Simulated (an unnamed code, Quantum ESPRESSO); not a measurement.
# Work function of Y(0001), 6 layers, part 3 of 5

How much energy does it take to lift an electron out of Y(0001), 6 layers, and how far do the settings matter?

Quantum ESPRESSO 7.5; plane-wave DFT, PBE, GBRV ultrasoft pseudopotentials; geometry and cross-check by the unnamed code with PAW datasets.

So far. Step 4 (Electrostatic potential): A straight line through the vacuum has a slope of 3 meV/Å; the tail of the density may enter that fit. Step 5 (Macroscopic average): Where the running mean is not flat inside, average.x's window, rounded to the grid, doesn't match the spacings there.

### Step 6. Valence density

plot_num = 0 writes the valence density.

Contents of rho.in:

```
&inputpp
  prefix = 'scf'
  outdir = './out'
  filplot = 'rho.dat'
  plot_num = 0
/
```

Command:

```console
> OMP_NUM_THREADS=1 mpirun -n 4 pp.x -in rho.in > rho.out
```

The program printed:

```text
[banner, memory and clock lines left out]
Program POST-PROC v.7.5 starts

          URL

     ./out/scf.save/

     IMPORTANT: XC functional enforced from input :
     Exchange-correlation= PBE
                           (   1   4   3   4   0   0   0)
     Any further DFT definition will be discarded
     Please, verify this is what you really want

     negative rho (up, down):  1.853E-04 0.000E+00

     Calling punch_plot, plot_num =   0
     Writing data to file  rho.dat
     Message from routine chdens:
     namelist plot not found or invalid, exiting
```

Read from the output:

```
electrons by integration : 66.00 e
```

The valence density, planar mean oscillates, so the rows of the table below give means over windows of 2.81 Å about each position, cut where the curve ends. Its maxima inside the range that stand out by 2 % of the span (Å: e/Å³): 8.1: 0.616, 10.9: 0.616, 13.7: 0.614, 16.6: 0.614, 19.4: 0.616, 22.2: 0.616. Its minima: 9.4: 0.111, 12.2: 0.0993, 15.2: 0.101, 18.1: 0.0993, 20.9: 0.111.

Mean over planes. Table of valence density, planar mean by z; means over each step:

```csv
z (Å),"valence density, planar mean (e/Å³)"
1.41,4.8e-6
4.21,0.00131
7.02,0.241
9.83,0.348
12.64,0.326
15.45,0.327
18.27,0.325
21.07,0.349
23.88,0.117
26.69,4.3e-4
29.50,2.0e-6
```

Valence density in the ca plane at fractional y = 0.000, with atoms of Y within 0.2 Å of it. It is the smooth field of the valence electrons, not physical close to the nuclei.

Values in e/Å³, 6 rows by 16 columns, each cell a mean:
```
1.4 0.1 0.1 0.1 0.6 2.5 0.9 0.1 0.1 0.1 1.3 2.4 0.3 0.0 0.0 0.0
0.3 0.1 0.1 0.1 0.2 0.6 0.2 0.1 0.1 0.1 0.3 0.5 0.1 0.0 0.0 0.0
0.1 0.1 0.3 0.2 0.1 0.1 0.1 0.1 0.3 0.1 0.1 0.1 0.0 0.0 0.0 0.0
0.1 0.1 0.2 0.1 0.1 0.1 0.1 0.1 0.2 0.1 0.1 0.1 0.1 0.0 0.0 0.0
0.6 0.1 0.1 0.1 0.3 1.4 0.3 0.1 0.1 0.1 0.5 1.3 0.1 0.0 0.0 0.0
1.7 0.1 0.1 0.1 0.8 2.1 1.2 0.1 0.1 0.1 1.6 2.2 0.3 0.0 0.0 0.0
```
Columns run along c (16.0 Å, from fractional 0.37 to 0.90 of the cell), rows up along a (3.6 Å). Atoms in or near the plane, at fractional coordinates: Y at (0.55, 0.00), Y at (0.73, 0.00).

The density integrates to 66.000 electrons, as the 66 of the input ask.

### Step 7. Projections on atomic orbitals

Projections on atomic orbitals tell which layers and orbitals hold the states near the zero of energy.

Contents of pdos.in:

```
&projwfc
  prefix = 'scf'
  outdir = './out'
  filpdos = 'pdos'
  Emin = -3.943
  Emax = 8.057
  DeltaE = 0.1
  ngauss = 0
  degauss = 0.01
/
```

Command:

```console
> OMP_NUM_THREADS=1 mpirun -n 4 projwfc.x -in pdos.in > pdos.out
```

The program printed:

```text
[banner, memory and clock lines left out]
Program PROJWFC v.7.5 starts

          URL

     ./out/scf.save/

     IMPORTANT: XC functional enforced from input :
     Exchange-correlation= PBE
                           (   1   4   3   4   0   0   0)
     Any further DFT definition will be discarded
     Please, verify this is what you really want

     negative rho (up, down):  1.853E-04 0.000E+00

     Gaussian broadening (read from input): ngauss,degauss=   0    0.010000

     Calling projwave ....
     one sub-group per band group will be used

     linear algebra parallelized on   4 procs

  Problem Sizes
  natomwfc =           78
  nx       =           39
  nbnd     =           40
  nkstot   =            7
  npwx     =         2543
  nkb      =          108

     Atomic states used for projection
     (read from pseudopotential files):

     state #   1: atom   1 (Y  ), wfc  1 (l=0 m= 1)
     state #   2: atom   1 (Y  ), wfc  2 (l=1 m= 1)
     state #   3: atom   1 (Y  ), wfc  2 (l=1 m= 2)
     state #   4: atom   1 (Y  ), wfc  2 (l=1 m= 3)
     state #   5: atom   1 (Y  ), wfc  3 (l=2 m= 1)
     state #   6: atom   1 (Y  ), wfc  3 (l=2 m= 2)
     state #   7: atom   1 (Y  ), wfc  3 (l=2 m= 3)
     state #   8: atom   1 (Y  ), wfc  3 (l=2 m= 4)
     state #   9: atom   1 (Y  ), wfc  3 (l=2 m= 5)
     state #  10: atom   1 (Y  ), wfc  4 (l=0 m= 1)
     state #  11: atom   1 (Y  ), wfc  5 (l=1 m= 1)
     state #  12: atom   1 (Y  ), wfc  5 (l=1 m= 2)
     state #  13: atom   1 (Y  ), wfc  5 (l=1 m= 3)
     state #  14: atom   2 (Y  ), wfc  1 (l=0 m= 1)
     state #  15: atom   2 (Y  ), wfc  2 (l=1 m= 1)
     state #  16: atom   2 (Y  ), wfc  2 (l=1 m= 2)
     state #  17: atom   2 (Y  ), wfc  2 (l=1 m= 3)
     state #  18: atom   2 (Y  ), wfc  3 (l=2 m= 1)
     state #  19: atom   2 (Y  ), wfc  3 (l=2 m= 2)
     state #  20: atom   2 (Y  ), wfc  3 (l=2 m= 3)
     state #  21: atom   2 (Y  ), wfc  3 (l=2 m= 4)
     state #  22: atom   2 (Y  ), wfc  3 (l=2 m= 5)
     state #  23: atom   2 (Y  ), wfc  4 (l=0 m= 1)
     state #  24: atom   2 (Y  ), wfc  5 (l=1 m= 1)
     state #  25: atom   2 (Y  ), wfc  5 (l=1 m= 2)
     state #  26: atom   2 (Y  ), wfc  5 (l=1 m= 3)
     state #  27: atom   3 (Y  ), wfc  1 (l=0 m= 1)
     state #  28: atom   3 (Y  ), wfc  2 (l=1 m= 1)
     state #  29: atom   3 (Y  ), wfc  2 (l=1 m= 2)
     state #  30: atom   3 (Y  ), wfc  2 (l=1 m= 3)
     state #  31: atom   3 (Y  ), wfc  3 (l=2 m= 1)
     state #  32: atom   3 (Y  ), wfc  3 (l=2 m= 2)
     state #  33: atom   3 (Y  ), wfc  3 (l=2 m= 3)
     state #  34: atom   3 (Y  ), wfc  3 (l=2 m= 4)
     state #  35: atom   3 (Y  ), wfc  3 (l=2 m= 5)
     state #  36: atom   3 (Y  ), wfc  4 (l=0 m= 1)
     state #  37: atom   3 (Y  ), wfc  5 (l=1 m= 1)
     state #  38: atom   3 (Y  ), wfc  5 (l=1 m= 2)
     state #  39: atom   3 (Y  ), wfc  5 (l=1 m= 3)
     state #  40: atom   4 (Y  ), wfc  1 (l=0 m= 1)
     state #  41: atom   4 (Y  ), wfc  2 (l=1 m= 1)
     state #  42: atom   4 (Y  ), wfc  2 (l=1 m= 2)
     state #  43: atom   4 (Y  ), wfc  2 (l=1 m= 3)
     state #  44: atom   4 (Y  ), wfc  3 (l=2 m= 1)
     state #  45: atom   4 (Y  ), wfc  3 (l=2 m= 2)
     state #  46: atom   4 (Y  ), wfc  3 (l=2 m= 3)
     state #  47: atom   4 (Y  ), wfc  3 (l=2 m= 4)
     state #  48: atom   4 (Y  ), wfc  3 (l=2 m= 5)
     state #  49: atom   4 (Y  ), wfc  4 (l=0 m= 1)
     state #  50: atom   4 (Y  ), wfc  5 (l=1 m= 1)
     state #  51: atom   4 (Y  ), wfc  5 (l=1 m= 2)
     state #  52: atom   4 (Y  ), wfc  5 (l=1 m= 3)
     state #  53: atom   5 (Y  ), wfc  1 (l=0 m= 1)
     state #  54: atom   5 (Y  ), wfc  2 (l=1 m= 1)
     state #  55: atom   5 (Y  ), wfc  2 (l=1 m= 2)
     state #  56: atom   5 (Y  ), wfc  2 (l=1 m= 3)
     state #  57: atom   5 (Y  ), wfc  3 (l=2 m= 1)
     state #  58: atom   5 (Y  ), wfc  3 (l=2 m= 2)
     state #  59: atom   5 (Y  ), wfc  3 (l=2 m= 3)
     state #  60: atom   5 (Y  ), wfc  3 (l=2 m= 4)
     state #  61: atom   5 (Y  ), wfc  3 (l=2 m= 5)
     state #  62: atom   5 (Y  ), wfc  4 (l=0 m= 1)
     state #  63: atom   5 (Y  ), wfc  5 (l=1 m= 1)
     state #  64: atom   5 (Y  ), wfc  5 (l=1 m= 2)
     state #  65: atom   5 (Y  ), wfc  5 (l=1 m= 3)
     state #  66: atom   6 (Y  ), wfc  1 (l=0 m= 1)
     state #  67: atom   6 (Y  ), wfc  2 (l=1 m= 1)
     state #  68: atom   6 (Y  ), wfc  2 (l=1 m= 2)
     state #  69: atom   6 (Y  ), wfc  2 (l=1 m= 3)
     state #  70: atom   6 (Y  ), wfc  3 (l=2 m= 1)
     state #  71: atom   6 (Y  ), wfc  3 (l=2 m= 2)
     state #  72: atom   6 (Y  ), wfc  3 (l=2 m= 3)
     state #  73: atom   6 (Y  ), wfc  3 (l=2 m= 4)
     state #  74: atom   6 (Y  ), wfc  3 (l=2 m= 5)
     state #  75: atom   6 (Y  ), wfc  4 (l=0 m= 1)
     state #  76: atom   6 (Y  ), wfc  5 (l=1 m= 1)
     state #  77: atom   6 (Y  ), wfc  5 (l=1 m= 2)
     state #  78: atom   6 (Y  ), wfc  5 (l=1 m= 3)

[... projections of each state ...]
Lowdin Charges:

     Atom #   1: total charge =  10.9775, s =  2.4058,
     Atom #   1: total charge =  10.9775, p =  6.7369, pz=  2.2006, px=  2.2681, py=  2.2681,
     Atom #   1: total charge =  10.9775, d =  1.8347, dz2=  0.2977, dxz=  0.3755, dyz=  0.3755, dx2-y2=  0.3930, dxy=  0.3930,
     Atom #   2: total charge =  11.0090, s =  2.2941,
     Atom #   2: total charge =  11.0090, p =  6.8282, pz=  2.2608, px=  2.2837, py=  2.2837,
     Atom #   2: total charge =  11.0090, d =  1.8866, dz2=  0.4082, dxz=  0.3663, dyz=  0.3663, dx2-y2=  0.3729, dxy=  0.3729,
     Atom #   3: total charge =  10.9925, s =  2.3037,
     Atom #   3: total charge =  10.9925, p =  6.8086, pz=  2.2511, px=  2.2788, py=  2.2788,
     Atom #   3: total charge =  10.9925, d =  1.8802, dz2=  0.4012, dxz=  0.3804, dyz=  0.3804, dx2-y2=  0.3591, dxy=  0.3591,
     Atom #   4: total charge =  10.9925, s =  2.3037,
     Atom #   4: total charge =  10.9925, p =  6.8086, pz=  2.2511, px=  2.2788, py=  2.2788,
     Atom #   4: total charge =  10.9925, d =  1.8802, dz2=  0.4012, dxz=  0.3804, dyz=  0.3804, dx2-y2=  0.3591, dxy=  0.3591,
     Atom #   5: total charge =  11.0090, s =  2.2941,
     Atom #   5: total charge =  11.0090, p =  6.8282, pz=  2.2608, px=  2.2837, py=  2.2837,
     Atom #   5: total charge =  11.0090, d =  1.8866, dz2=  0.4082, dxz=  0.3663, dyz=  0.3663, dx2-y2=  0.3729, dxy=  0.3729,
     Atom #   6: total charge =  10.9775, s =  2.4058,
     Atom #   6: total charge =  10.9775, p =  6.7369, pz=  2.2006, px=  2.2681, py=  2.2681,
     Atom #   6: total charge =  10.9775, d =  1.8347, dz2=  0.2977, dxz=  0.3755, dyz=  0.3755, dx2-y2=  0.3930, dxy=  0.3930,
     Spilling Parameter:   0.0006
```

Read from the output:

```
spilling of the projection : 6.00e-4
```

Projected DOS an atom over height of the atomic layer and energy from the Fermi level. Columns are the atomic layers from the bottom up.

Ten even steps from '0' (0.00 states/eV) to '9' (3.24 states/eV), each cell a mean:
```
511115
946649
664466
334433
322223
333333
112211
110011
111111
001100
000000
000000
000000
000000
000000
000000
000000
000000
000000
000000
000000
000000
```
Columns: height of the atomic layer (Å) from 8.09 to 22.2; rows upwards: energy from the Fermi level (eV) from -8.00 to 0.700.

The atomic orbitals miss 0.1 % of the occupied states; for empty states the projections can miss much more.

### Step 8. SCF with pw.x: open boundaries by the effective screening medium

Open boundaries by another road: assume_isolated = 'esm' with bc1, the slab centred on z = 0.

Contents of esm.in:

```
&control
  prefix = 'esm'
  outdir = './out'
  pseudo_dir = './pseudo'
  calculation = 'scf'
  tprnfor = .true.
/
&system
  ibrav = 0
  nat = 6
  ntyp = 1
  ecutwfc = 40
  ecutrho = 200
  occupations = 'smearing'
  smearing = 'mv'
  degauss = 0.02
  assume_isolated = 'esm'
  esm_bc = 'bc1'
/
&electrons
  conv_thr = 1e-07
  mixing_beta = 0.4
  electron_maxstep = 120
  mixing_mode = 'local-TF'
/
ATOMIC_SPECIES
  Y   88.9058  y_pbe_v1.4.uspp.F.UPF
CELL_PARAMETERS angstrom
  3.64999999999238 0.00000000000000 0.00000000000000
  1.82499999999619 3.16099272380660 0.00000000000000
  0.00000000000000 0.00000000000000 30.33537500000000
ATOMIC_POSITIONS crystal
  Y   0.666666666667 0.666666666667 -0.233406273844
  Y   0.000000000000 -0.000000000000 -0.141980965340
  Y   0.666666666667 0.666666666667 -0.047256335277
  Y   0.000000000000 0.000000000000 0.047256259323
  Y   0.666666666667 0.666666666667 0.141980914295
  Y   -0.000000000000 0.000000000000 0.233406273844
K_POINTS automatic
  6 6 1 0 0 0
```

Command:

```console
> OMP_NUM_THREADS=1 mpirun -n 4 pw.x -nk 2 -in esm.in > esm.out
```

The program printed:

```text
[banner, memory and clock lines left out]
Program PWSCF v.7.5 starts
[citation notice left out]

[...]
Message from routine setup:
[...]
bravais-lattice index     =            0
     lattice parameter (alat)  =       6.8975  a.u.
     unit-cell volume          =    2361.9045 (a.u.)^3
     number of atoms/cell      =            6
     number of atomic types    =            1
     number of electrons       =        66.00
     number of Kohn-Sham states=           40
     kinetic-energy cutoff     =      40.0000  Ry
     charge density cutoff     =     200.0000  Ry
     scf convergence threshold =      1.0E-07
     mixing beta               =       0.4000
     number of iterations used =            8  local-TF  mixing
     Exchange-correlation=  SLA  PW   PBX  PBC
                           (   1   4   3   4   0   0   0)

     Effective Screening Medium Method
     Boundary Conditions: Vacuum-Slab-Vacuum
     total charge in unit cell        =   0.0000
     grid points for fit at edges     =        4

[...]
PseudoPot. # 1 for Y  read from file:
     ./pseudo/y_pbe_v1.4.uspp.F.UPF
     Pseudo is Ultrasoft + core correction, Zval = 11.0
     Generated by new atomic code, or converted to UPF format
     Using radial grid of  885 points,  6 beta functions with:
                l(1) =   0
                l(2) =   0
                l(3) =   1
                l(4) =   1
                l(5) =   2
                l(6) =   2
     Q(r) pseudized with  8 coefficients,  rinner =    1.200   1.200   1.200
                                                       1.200   1.200

     atomic species   valence    mass     pseudopotential
     Y                11.00    88.90580     Y ( 1.00)

     12 Sym. Ops., with inversion, found ( 6 have fractional translation)

[...]
number of k points=     7  Marzari-Vanderbilt smearing, width (Ry)=  0.0200
[...]
Dense  grid:   112807 G-vectors     FFT dimensions: (  36,  36, 270)

     Smooth grid:    80511 G-vectors     FFT dimensions: (  27,  27, 240)

     Initial potential from superposition of free atoms

     starting charge      65.9732, renormalised to      66.0000

     negative rho (up, down):  3.500E-04 0.000E+00
     Starting wfcs are   78 randomized atomic wfcs

     Self-consistent Calculation

     iteration #  1     ecut=    40.00 Ry     beta= 0.40
     Davidson diagonalization with overlap
     ethr =  1.00E-02,  avg # of iterations =  1.1

     total energy              =    -556.76705782 Ry
     estimated scf accuracy    <       2.75094251 Ry

     iteration #  2     ecut=    40.00 Ry     beta= 0.40
[...]
total energy              =    -556.67530909 Ry
     estimated scf accuracy    <       1.41517680 Ry

     iteration #  3     ecut=    40.00 Ry     beta= 0.40
[...]
total energy              =    -556.69099577 Ry
     estimated scf accuracy    <       0.32538176 Ry

     iteration #  4     ecut=    40.00 Ry     beta= 0.40
[...]
c_bands:  3 eigenvalues not converged
     c_bands:  1 eigenvalues not converged
[...]
total energy              =    -556.64572302 Ry
     estimated scf accuracy    <       1.73763233 Ry

     iteration #  5     ecut=    40.00 Ry     beta= 0.40
[...]
total energy              =    -556.83036031 Ry
     estimated scf accuracy    <       1.77398917 Ry

     iteration #  6     ecut=    40.00 Ry     beta= 0.40
[...]
total energy              =    -556.79701865 Ry
     estimated scf accuracy    <       1.74320290 Ry

[...]
iteration # 31     ecut=    40.00 Ry     beta= 0.40
[...]
negative rho (up, down):  1.796E-04 0.000E+00

[...]
total energy              =    -556.79372755 Ry
     estimated scf accuracy    <       0.00000038 Ry

     iteration # 32     ecut=    40.00 Ry     beta= 0.40
[...]
c_bands:  1 eigenvalues not converged
[...]
negative rho (up, down):  1.778E-04 0.000E+00

[...]
total energy              =    -556.79371937 Ry
     estimated scf accuracy    <       0.00000018 Ry

     iteration # 33     ecut=    40.00 Ry     beta= 0.40
[...]
negative rho (up, down):  1.621E-04 0.000E+00

[...]
total energy              =    -556.79374160 Ry
     estimated scf accuracy    <       0.00000121 Ry

     iteration # 34     ecut=    40.00 Ry     beta= 0.40
[...]
negative rho (up, down):  1.853E-04 0.000E+00

[...]
End of self-consistent calculation

          k = 0.0000 0.0000 0.0000 (  9973 PWs)   bands (ev):

   -46.3943 -46.3942 -45.9848 -45.9498 -45.8089 -45.8085 -26.4909 -26.4894
   -26.1769 -26.1710 -26.1710 -26.1709 -26.1709 -25.9661 -25.7975 -25.7975
   -25.7592 -25.7550 -25.7550 -25.6814 -25.6107 -25.6107 -25.6099 -25.6099
    -7.8082  -7.4477  -6.9300  -6.2680  -5.6122  -5.2393  -3.1623  -3.1459
    -2.5226  -2.4969  -2.1211  -1.7606  -1.7366  -1.6686  -1.6671  -1.5990

          k = 0.0000 0.1925 0.0000 ( 10050 PWs)   bands (ev):

   -46.3857 -46.3856 -45.9738 -45.9429 -45.8009 -45.8006 -26.4712 -26.4707
   -26.2685 -26.2677 -26.1928 -26.1927 -26.1462 -25.9856 -25.8755 -25.8547
   -25.8244 -25.7736 -25.7311 -25.7140 -25.6960 -25.6721 -25.6306 -25.6293
    -7.2511  -6.9063  -6.4095  -5.7686  -5.1133  -4.7300  -3.2060  -3.1573
    -2.9963  -2.9194  -2.4590  -2.4229  -2.3767  -2.1329  -1.9052  -1.6967

[...]
the Fermi energy is    -3.2906 ev

!    total energy              =    -556.79372325 Ry
     estimated scf accuracy    <       0.00000003 Ry
     smearing contrib. (-TS)   =      -0.00404317 Ry
     internal energy E=F+TS    =    -556.78968007 Ry

     The total energy is F=E-TS. E is the sum of the following terms:
     one-electron contribution =   14015.32688904 Ry
     hartree contribution      =   -7022.81688277 Ry
     xc contribution           =    -163.88184169 Ry
     ewald contribution        =   -7385.41784465 Ry

     convergence has been achieved in  34 iterations

     negative rho (up, down):  1.853E-04 0.000E+00

     Forces acting on atoms (cartesian axes, Ry/au):

     atom    1 type  1   force =    -0.00000000    0.00000000   -0.00086118
     atom    2 type  1   force =    -0.00000000   -0.00000000    0.00159273
     atom    3 type  1   force =     0.00000000    0.00000000    0.00199690
     atom    4 type  1   force =     0.00000000    0.00000000   -0.00199690
     atom    5 type  1   force =    -0.00000000    0.00000000   -0.00159273
     atom    6 type  1   force =     0.00000000    0.00000000    0.00086118

     Total force =     0.003812     Total SCF correction =     0.000460
     SCF correction compared to forces is large: reduce conv_thr to get better values

[...]
```

Read from the output:

- Fermi energy: -3.291 eV
- vacuum line at the lower end of the cell, over the Fermi level: 3.290 eV
- vacuum line at the upper end of the cell, over the Fermi level: 3.291 eV

The potential energy, planar mean oscillates, so the rows of the table below give means over windows of 2.87 Å about each position, cut where the curve ends. Its maxima inside the range that stand out by 2 % of the span (Å: eV): -5.7: 0.604, -2.9: 0.763, 0.0: 0.816, 2.9: 0.764, 5.7: 0.605. Its minima: -7.1: -20.4, -4.3: -19.8, -1.5: -20.1, 1.5: -20.1, 4.3: -19.8, 7.1: -20.4.

Electrostatic potential energy of an electron; zero at the Fermi level. Potential energy, planar mean against z; means over each step:

```csv
z (Å),"potential energy, planar mean (eV)"
-13.73,3.29
-10.86,3.21
-7.99,-6.28
-5.12,-7.64
-2.25,-7.39
0.62,-7.41
3.49,-7.31
6.36,-7.78
9.23,1.60
12.10,3.28
14.97,3.29
```

The vacuum levels are read from the outermost 0.7 Å of the cell on either side.

The run needed 34 iterations to bring the estimated error under 1e-07 Ry; the largest force on any atom, held or free, is 0.05 eV/Å.

The upper level is 3.291 eV against 3.288 eV from the periodic run.

[end of part 3 of 5]

[Logs are printed without paths, hosts, clocks, repeated set-up lines and the standing remarks that a program may print on its own settings, such as how far it seeks lower states.]

[Hosts, paths, dates, database ids (printed as entryN), source tags and the programs' standing remarks are cut or masked in the printed files.]

[Maps of the electrostatic potential energy from the unnamed code leave out the sawtooth potential of an applied field or a dipole correction, so their vacuum need not be flat; planar profiles and work functions include it.]
